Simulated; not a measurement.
**Band gap of MoSi2N4/MoSi2N4 (MoSi2N4 type bilayer) from density functionals to GW**

Wanted: a ladder of band gaps for MoSi2N4/MoSi2N4 (MoSi2N4 type bilayer), cheapest first.

Calculated with an electronic-structure code; density functionals, hybrids and G0W0, plane waves, PAW.

This is a report of a sequence of runs, with most program output left out.

### 1. The structure

The cell holds 14 atoms: 2 Mo, 8 N and 4 Si. Its edges and angles: a = 2.894 Å, b = 2.894 Å, c = 56.700 Å, α = 90.0°, β = 90.0°, γ = 120.0°. Regions: layer 1 (MoSi2N4), 7 atoms (1 Mo, 4 N and 2 Si); layer 2 (MoSi2N4), 7 atoms (1 Mo, 4 N and 2 Si). Vacuum lies along c.

Coordinates:

```xyz
14
Lattice="2.8945 0.0000 0.0000 -1.4472 2.5067 0.0000 0.0000 0.0000 56.7000" Properties=species:S:1:pos:R:3
Mo    0.0000    0.0000   23.4621
N     0.0000    1.6711   24.7044
N     0.0000    1.6711   22.2191
Si    0.0000    1.6711   26.4434
Si    0.0000    1.6711   20.4791
N     1.4472    0.8356   26.9460
N     1.4472    0.8356   19.9687
Mo    0.0000    0.0000   33.2379
N     1.4472    0.8356   34.4809
N     1.4472    0.8356   31.9956
Si    1.4472    0.8356   36.2209
Si    1.4472    0.8356   30.2566
N     0.0000    1.6711   36.7313
N     0.0000    1.6711   29.7540
```

The structure was relaxed with PBE-D3(BJ). At the settings of the band run the largest force is still 0.13 eV/Å. The runs that relaxed it are not among those shown. The Coulomb interaction is cut off across the vacuum.

### 2. PBE on the 9×9×1 mesh

Levels along a band path, at the cheap level, show where the edges lie and whether the meshes to come will hold them.

This step: DFT, PBE, plane waves, PAW; PAW set soft_1.

Contents of input.yaml:

```yaml
crystal:
  lattice:
    - [2.8944902083, 0.0, 0.0]
    - [-1.4472451041, 2.5067020514, 0.0]
    - [0.0, 0.0, 56.7]
  atoms:
    - { symbol: Mo, position: [0.0, 0.0, 0.4137932901] }
    - { symbol: "N", position: [0.3333333333, 0.6666666667, 0.4357039036] }
    - { symbol: "N", position: [0.3333333333, 0.6666666667, 0.3918716826] }
    - { symbol: Si, position: [0.3333333333, 0.6666666667, 0.4663730812] }
    - { symbol: Si, position: [0.3333333333, 0.6666666667, 0.3611838387] }
    - { symbol: "N", position: [0.6666666667, 0.3333333333, 0.4752382644] }
    - { symbol: "N", position: [0.6666666667, 0.3333333333, 0.3521819916] }
    - { symbol: Mo, position: [0.0, 0.0, 0.5862067099] }
    - { symbol: "N", position: [0.6666666667, 0.3333333333, 0.6081283174] }
    - { symbol: "N", position: [0.6666666667, 0.3333333333, 0.5642960964] }
    - { symbol: Si, position: [0.6666666667, 0.3333333333, 0.6388161613] }
    - { symbol: Si, position: [0.6666666667, 0.3333333333, 0.5336269188] }
    - { symbol: "N", position: [0.3333333333, 0.6666666667, 0.6478180084] }
    - { symbol: "N", position: [0.3333333333, 0.6666666667, 0.5247617356] }
  periodic: [true, true, false]
kpoints:
  mp_grid: { grid: [9, 9, 1] }
  band_path:
    path:
      - [0, 0, 0]
      - [0.5, 0, 0]
      - [0.3333333333333, 0.3333333333333, 0]
      - [0, 0, 0]
    npoints: 10
hamiltonian:
  xc: pbe
  pseudopotentials: { kind: paw, paw: { folder: soft_1 } }
scf:
  occupations: { method: fermi_dirac, width: 0.02 }
  n_extra_bands: 8
output:
  eigenvalues: true
  forces: true
  stress: true
  write_density: true
  write_potential: true
  elf: true
  volumetric_format: npy
```

The run is started by

```bash
dft run input.yaml --threads 8 --pin off --max-ram 17510MiB --backend cpu --events-out ev --progress --plain --runs-dir out
```

Elapsed: 6.3 s, on 8 threads of Arm Neoverse V2, shared host; peak memory 1.4 GiB.

This step gave:

| Property | Result |
| --- | --- |
| filled bands | 42 |
| gap | 1.701 eV |
| valence top at | Γ |
| conduction bottom at | K |
| least direct gap | 2.101 eV |
| cell height | 56.70 Å |
| thickness between outer atoms | 16.76 Å |
| ionisation potential (top face) | 5.303 eV |
| electron affinity (top face) | 3.602 eV |

The gap is indirect, with the least direct gap 0.40 eV higher.

### 3. PBE+SOC on the 9×9×1 mesh

Spin-orbit coupling can split or shift the edges; a non-collinear run measures by how much.

This step: DFT, PBE with spin-orbit coupling, plane waves, PAW; PAW set soft_1.

Changes to input.yaml since step 2:

```diff
@@ -24,14 +24,13 @@
   band_path:
-    path:
-      - [0, 0, 0]
-      - [0.5, 0, 0]
-      - [0.3333333333333, 0.3333333333333, 0]
-      - [0, 0, 0]
-    npoints: 10
+    path: [[0.0, 0.0, 0.0], [0.5, 0.0, 0.0], [0.3333333333, 0.3333333333, 0.0]]
+    npoints: 1
 hamiltonian:
   xc: pbe
-  pseudopotentials: { kind: paw, paw: { folder: soft_1 } }
+  pseudopotentials: { kind: paw_fr, paw: { folder: soft_1 } }
 scf:
-  occupations: { method: fermi_dirac, width: 0.02 }
-  n_extra_bands: 8
+  occupations: { method: fixed }
+  n_extra_bands: 16
+magnetization:
+  noncollinear: true
+  spin_orbit: true
 output:
```

Run time: 40 s. Hardware: 8 threads; peak memory 4.6 GiB.

This step gave:

- gap: 1.698 eV
- valence top at: Γ
- conduction bottom at: K
- least direct gap: 2.033 eV
- cell height: 56.70 Å
- thickness between outer atoms: 16.76 Å
- ionisation potential (top face): 5.303 eV
- electron affinity (top face): 3.605 eV

The gap is that of PBE.

### 4. HSE06 on the 6×6×1 mesh

The screened hybrid is the usual rung above semilocal functionals: a quarter of exact exchange, cut off beyond a few ångström.

This step: DFT, HSE06, plane waves, PAW; PAW set soft_1.

Changes to input.yaml since step 3:

```diff
@@ -22,3 +22,3 @@
 kpoints:
-  mp_grid: { grid: [9, 9, 1] }
+  mp_grid: { grid: [6, 6, 1] }
   band_path:
@@ -27,17 +27,8 @@
 hamiltonian:
-  xc: pbe
-  pseudopotentials: { kind: paw_fr, paw: { folder: soft_1 } }
+  xc: hse06
+  pseudopotentials: { kind: paw, paw: { folder: soft_1 } }
 scf:
   occupations: { method: fixed }
-  n_extra_bands: 16
-magnetization:
-  noncollinear: true
-  spin_orbit: true
+  n_extra_bands: 8
 output:
   eigenvalues: true
-  forces: true
-  stress: true
-  write_density: true
-  write_potential: true
-  elf: true
-  volumetric_format: npy
```

The job ended after 64 s (8 threads; peak memory 6.9 GiB).

This step gave:

```
gap                             : 2.264 eV
valence top at                  : Γ
conduction bottom at            : K
least direct gap                : 2.595 eV
ionisation potential (top face) : 5.901 eV
electron affinity (top face)    : 3.637 eV
```

The gap stands +0.56 eV against PBE.

### 5. G0W0@PBE, 6×6×1 mesh, 381 empty bands, screening to 55 eV, PAW set soft_1 files

G0W0 replaces the xc potential by the self-energy, built once from these orbitals. Only a window of levels is corrected, while the sums run over the empty bands that the input names. This step takes PAW set soft_1 files.

This step: G0W0 on PBE, plane waves, PAW; PAW set soft_1.

Changes to input.yaml since step 4:

```diff
@@ -23,7 +23,4 @@
   mp_grid: { grid: [6, 6, 1] }
-  band_path:
-    path: [[0.0, 0.0, 0.0], [0.5, 0.0, 0.0], [0.3333333333, 0.3333333333, 0.0]]
-    npoints: 1
 hamiltonian:
-  xc: hse06
+  xc: pbe
   pseudopotentials: { kind: paw, paw: { folder: soft_1 } }
@@ -31,4 +28,8 @@
   occupations: { method: fixed }
-  n_extra_bands: 8
-output:
-  eigenvalues: true
+  convergence: { dr2_threshold: 1.0e-10 }
+gw:
+  n_empty_bands: 381
+  ecut_chi: 55.0
+  qp_bands: [v4, c4]
+  qp_kpoints: band_edges
+  screening: { model: contour_deformation }
```

The job ended after 1.8 min (8 threads; peak memory 4.6 GiB; 14 min of CPU time).

Numbers from this step:

```
bands summed                                 : 423
plane waves in the screening matrix          : 375
G0W0 gap on the mesh                         : 2.458 eV
k of the valence top                         : 0, 0, 0
k of the conduction bottom                   : 0.3333, 0.3333, 0
starting gap on the mesh                     : 1.700 eV
least direct G0W0 gap on the computed points : 2.818 eV
```

The gap on the mesh goes from 1.70 eV to 2.46 eV, a correction of +0.76 eV. Between the two edge states, bare exchange in place of the xc potential would open the gap by 5.48 eV, and correlation takes back 4.72 eV.

### 6. All levels together

Times are wall times on 8 threads of Arm Neoverse V2, shared host, good to a factor of about two. G0W0 rows are gaps on the mesh, lowered by the amount that the mesh misses the start's edges, a rough step that assumes the same correction there, and left as they are where G0W0 moved an edge. Each GW time includes its own self-consistent start, and the row with a band path holds that path's cost.

```tsv
level	mesh	empty bands, cutoff	gap (eV)	least direct gap (eV)	time
PBE	9×9×1	-	1.70	2.10	6.3 s
PBE+SOC	9×9×1	-	1.70	2.03	40 s
HSE06	6×6×1	-	2.26	2.59	64 s
G0W0@PBE	6×6×1	381, 55 eV	2.46	-	1.8 min
```

### 7. Results

```json
{
 "PBE": "1.70 eV",
 "PBE+SOC": "1.70 eV",
 "HSE06": "2.26 eV",
 "G0W0@PBE": "2.46 eV (423 bands)",
 "how G0W0 is read": "gap on the mesh, lowered by the amount that the mesh misses the start's edges, a rough step that assumes the same correction there",
 "known limits": "not at the basis limit; coarse mesh for a sheet; no spin-orbit coupling"
}
```

In words: The lowest rung within 0.25 eV of G0W0@PBE is HSE06 (2.26 eV). Of the functionals, HSE06 lies nearest G0W0@PBE (−0.19 eV). Spin-orbit coupling changes the PBE gap by −0.003 eV; only rows marked SOC hold it. Bands and cutoff are finite, so the gap is not at the basis limit. The miss can reach some tenths of an eV and take either sign; the mesh is an error of its own. The mesh in the plane is coarse for a sheet; gap and any exciton binding can still move on denser ones.

[Paths, hosts, dates, memory and timing lines, banners, echoed tables and standing remarks are left out of the program output.]

[Logs are printed without paths, hosts, clocks, repeated set-up lines and the standing remarks that a program may print on its own settings, such as how far it seeks lower states.]

[Runs of the session that timed out or met a known fault of the program may be left out.]

[Cells called generated may have been cut or substituted from an entry of the Crystallography Open Database or the Materials Project.]

[Hosts, paths, dates, database ids (printed as entryN), source tags and the programs' standing remarks are cut or masked in the printed files.]
